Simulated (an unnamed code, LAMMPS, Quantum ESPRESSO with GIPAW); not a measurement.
# Melt-quench, DFT and GIPAW on a model amorphous boron-doped silica, part 4 of 4

LAMMPS, the unnamed code and Quantum ESPRESSO with GIPAW; PBE.

So far. Step 3 (Field gradients): Electrostatic potential energy in the ab plane at fractional z = 0.039, with atoms of Si and B and O within 0.2 Å of it. With pseudopotentials it is smooth inside the atoms' cores, unlike the true potential.

## Step 8: A run with a fault

Level of this step: DFT, PBE, plane-wave PAW (pslibrary 1.0.0 recipes), scalar-relativistic, GIPAW shieldings (Quantum ESPRESSO with GIPAW).

Input file scf.in:

```
&control
  calculation = 'scf'
  prefix = 'x'
  outdir = './tmp/'
  pseudo_dir = './'
/
&system
  ibrav = 0
  nat = 44
  ntyp = 3
  ecutwfc = 15
  ecutrho = 180
  nbnd = 116
  nosym = .true.
/
&electrons
  conv_thr = 1.0d-09
  mixing_beta = 0.7
  electron_maxstep = 100
/
ATOMIC_SPECIES
  Si 28.085 Si.pbe-n-kjpaw_psl.1.0.0-gipaw.UPF
  B 10.810 B.pbe-n-kjpaw_psl.1.0.0-gipaw.UPF
  O 15.999 O.pbe-n-kjpaw_psl.1.0.0-gipaw.UPF
CELL_PARAMETERS angstrom
  8.91819157 -0.07203449 0.23670287
  -0.07203449 8.79322868 -0.22932837
  0.23670287 -0.22932837 8.31887571
ATOMIC_POSITIONS crystal
  Si 0.86422299 0.05118521 0.01163259
  Si 0.81898797 0.52236505 0.98529512
[... 36 atom lines left out ...]
  O 0.25965140 0.52942981 0.57200116
  O 0.71712514 0.15807375 0.03949657
  O 0.02521879 0.13818257 0.97746063
  O 0.25036854 0.32432885 0.92513255
  O 0.61918246 0.21966455 0.33435420
  O 0.22350244 0.66584244 0.87117809
K_POINTS crystal
  1
  0.25 0.25 0.25 1
```

Input file nmr.in:

```
&inputgipaw
  job = 'nmr'
  prefix = 'x'
  tmp_dir = './tmp/'
  restart_mode = 'from_scratch'
  verbosity = 'low'
  q_gipaw = 0.01
  spline_ps = .true.
  conv_threshold = 1.0d-12
  use_nmr_macroscopic_shape = .false.
  pawproj(1) = .true.
  pawproj(2) = .true.
  pawproj(3) = .true.
/
```

The run is started by

```sh
mpirun -np 4 gipaw.x -in nmr.in > nmr.out
```

Output:

```text
[banner, memory and clock lines left out]
[a note of our patched build left out]

     Parallelizing q-star over 1 images

     IMPORTANT: XC functional enforced from input :
     Exchange-correlation= PBE
                           (   1   4   3   4   0   0   0)
     Any further DFT definition will be discarded
     Please, verify this is what you really want

     Check: negative core charge=   -0.000014

     negative rho (up, down):  1.352E-01 0.000E+00
[...]
alpha_pv=     63.3624 eV

     spline_ps is .false., expect some extrapolation errors

     q-space interpolation up to    18.00 Rydberg

     GIPAW job: nmr
     NMR macroscopic correction: no
[...]
Computing the magnetic susceptibility     isolve=0    ethr=  0.1000E-11
     Starting from scratch
     k-point #    1 of     1      pool #  1

     End of magnetic susceptibility calculation

     f-sum rule (1st term):
          -225.2009          0.7280          0.1220
             0.7262       -224.9810          1.2515
             0.1062          1.2423       -224.6159

     f-sum rule (2nd term):
            -1.9174          0.0037          0.0042
             0.0027         -1.9165          0.0022
             0.0041          0.0035         -1.9112

     f-sum rule (should be  -244.3925):
          -227.1184          0.7317          0.1261
             0.7290       -226.8976          1.2537
             0.1103          1.2458       -226.5272

[... susceptibilities left out ...]
     Contributions to the NMR chemical shifts: -------------------------------

     Macroscopic shape contribution in ppm:                    0.00
             0.0000          0.0000          0.0000
             0.0000          0.0000          0.0000
             0.0000          0.0000          0.0000

     Core contribution in ppm:

     Atom  1  Si  pos: (  0.863786  0.043172  0.032460)  core sigma:         837.79
     Atom  2  Si  pos: (  0.840597  0.482908  0.927030)  core sigma:         837.79
[...]
Atom 14  B   pos: (  0.328128  0.376846  0.046719)  core sigma:         165.26
     Atom 15  B   pos: (  0.257443  0.369503  0.457627)  core sigma:         165.26
     Atom 16  O   pos: (  0.879159  0.927856  0.156239)  core sigma:         271.07
     Atom 17  O   pos: (  0.124281  0.311841  0.401981)  core sigma:         271.07
[...]
Bare contribution in ppm:

     Atom  1  Si  pos: (  0.863786  0.043172  0.032460)  bare sigma:         -28.19
[...]
Atom  2  Si  pos: (  0.840597  0.482908  0.927030)  bare sigma:         -30.16
[...]
Atom 14  B   pos: (  0.328128  0.376846  0.046719)  bare sigma:         -37.53
[...]
Atom 15  B   pos: (  0.257443  0.369503  0.457627)  bare sigma:         -40.71
[...]
O      26    anisotropy:     22.76    eta:    0.2277
[...]
Atom 27  O   pos: (  0.847056  0.897023  0.796085)  Total sigma:         333.23
[...]
O      27    anisotropy:    -24.56    eta:    0.8980
[...]
Atom 28  O   pos: (  0.379500  0.281010  0.441671)  Total sigma:         319.37
[...]
Atom 29  O   pos: (  0.143296  0.780233  0.135356)  Total sigma:         334.60
[...]
O      29    anisotropy:    -50.54    eta:    0.5118
[...]
Atom 30  O   pos: (  0.081409  0.007025  0.370403)  Total sigma:         338.46
[...]
O      30    anisotropy:    -25.67    eta:    0.2237
[...]
Atom 31  O   pos: (  0.722928  0.427525  0.131346)  Total sigma:         328.98
[...]
O      31    anisotropy:     19.03    eta:    0.9869
[...]
Atom 32  O   pos: (  0.861749  0.465692  0.494504)  Total sigma:         329.78
[...]
O      32    anisotropy:    -28.16    eta:    0.9354
[...]
Atom 33  O   pos: (  0.886358  0.176506  0.549275)  Total sigma:         324.08
[...]
O      33    anisotropy:     33.02    eta:    0.8379
[...]
Atom 34  O   pos: (  0.042730  0.684086  0.590736)  Total sigma:         319.17
[...]
O      34    anisotropy:    -49.18    eta:    0.4537
[...]
Atom 35  O   pos: ( -0.017876  0.555940  0.027611)  Total sigma:         339.28
[...]
O      35    anisotropy:    -44.24    eta:    0.5506
[...]
Atom 36  O   pos: (  0.275647  0.507960  0.111972)  Total sigma:         322.37
[...]
O      36    anisotropy:    -33.36    eta:    0.7889
[...]
Atom 37  O   pos: (  0.858797  0.373010  0.780240)  Total sigma:         326.69
[...]
O      37    anisotropy:    -47.89    eta:    0.2866
[...]
Atom 38  O   pos: (  0.925594  0.717721  0.348425)  Total sigma:         326.71
[...]
O      38    anisotropy:     49.58    eta:    0.9220
[...]
Atom 39  O   pos: (  0.270453  0.505011  0.526637)  Total sigma:         342.25
[...]
O      39    anisotropy:     37.57    eta:    0.7289
[...]
Atom 40  O   pos: (  0.716621  0.148993  0.051791)  Total sigma:         299.00
[...]
O      40    anisotropy:    -33.14    eta:    0.3460
[...]
Atom 41  O   pos: (  0.050027  0.110865  0.908540)  Total sigma:         319.16
[...]
O      41    anisotropy:    -43.39    eta:    0.7550
[...]
Atom 42  O   pos: (  0.272199  0.293859  0.860936)  Total sigma:         326.65
[...]
O      42    anisotropy:    -15.37    eta:    0.4079
[...]
Atom 43  O   pos: (  0.626042  0.202909  0.322546)  Total sigma:         331.17
[...]
O      43    anisotropy:    -31.79    eta:    0.6086
[...]
Atom 44  O   pos: (  0.241154  0.632062  0.801136)  Total sigma:         326.78
[...]
O      44    anisotropy:    -20.84    eta:    0.7815
[...]
```

The run ends without an error, but the fault (a cutoff far too low) moves σ_iso of O17 by +155.9 ppm. Its numbers are not to be used.

## Step 9: Summary of results

* non-bridging anions per network cation: 0.00
* share of four-coordinate boron: 0 of 2
* 29Si in Q4: 13 atoms, mean δ_iso -106.0 ppm
* 11B, B with 3 neighbours: 2 atoms, mean δ_iso 10.1 ppm, mean P_Q 2.42 MHz
* 17O, bridging B-O-Si: 6 atoms, mean δ_iso 65.2 ppm, mean P_Q 6.96 MHz
* 17O, bridging Si-O-Si: 23 atoms, mean δ_iso 43.1 ppm, mean P_Q 6.28 MHz

In words: The 44 atoms fall into 4 classes of surroundings; 29Si covers δ_iso -111.8 to -98.6 ppm over Q4. Over the 13 sites of class Q4, δ_iso falls with the mean bridging angle, by 0.98 ppm for each degree (correlation -0.96). The cell shrank by 1.8 % in volume. With GIPAW's own projectors the shieldings of O move most, by 2.5 ppm r.m.s. A cell this small, quenched at 50 K/ps, samples local units but gives no reliable shares of them. Strain and the lack of motion tend to raise the couplings of tetrahedral and modifier sites above measured ones. In tests on four oxide crystals this set-up gave field gradients 4 to 9 % above those of a second PAW code at oxygen, and 6 % below at Al in corundum. The response used a single k-point, (¼, ¼, ¼). In tests on three oxide cells of about 25 atoms that left errors of 1 to 3.5 ppm on Si and Al, under 1 ppm on B, Li and H and 5 to 12 ppm on O (r.m.s., against a shifted 2×2×2 mesh); other nuclei were not tested. Spans missed by up to 10 ppm on Si and Al and by tens of ppm on O, so none are given for anions.

[Banner, clock, file and message-heading lines were taken out of the pw.x and gipaw.x logs.]

[Logs are printed without paths, hosts, clocks, repeated set-up lines and the standing remarks that a program may print on its own settings, such as how far it seeks lower states.]

[Hosts, paths, dates, database ids (printed as entryN), source tags and the programs' standing remarks are cut or masked in the printed files.]

[Where a shifted k mesh is named, it is that of the shielding runs; field gradients and relaxations by the unnamed code can have run on the unshifted mesh.]

[This study's Quantum ESPRESSO runs used a patched development version (8.0dev).]
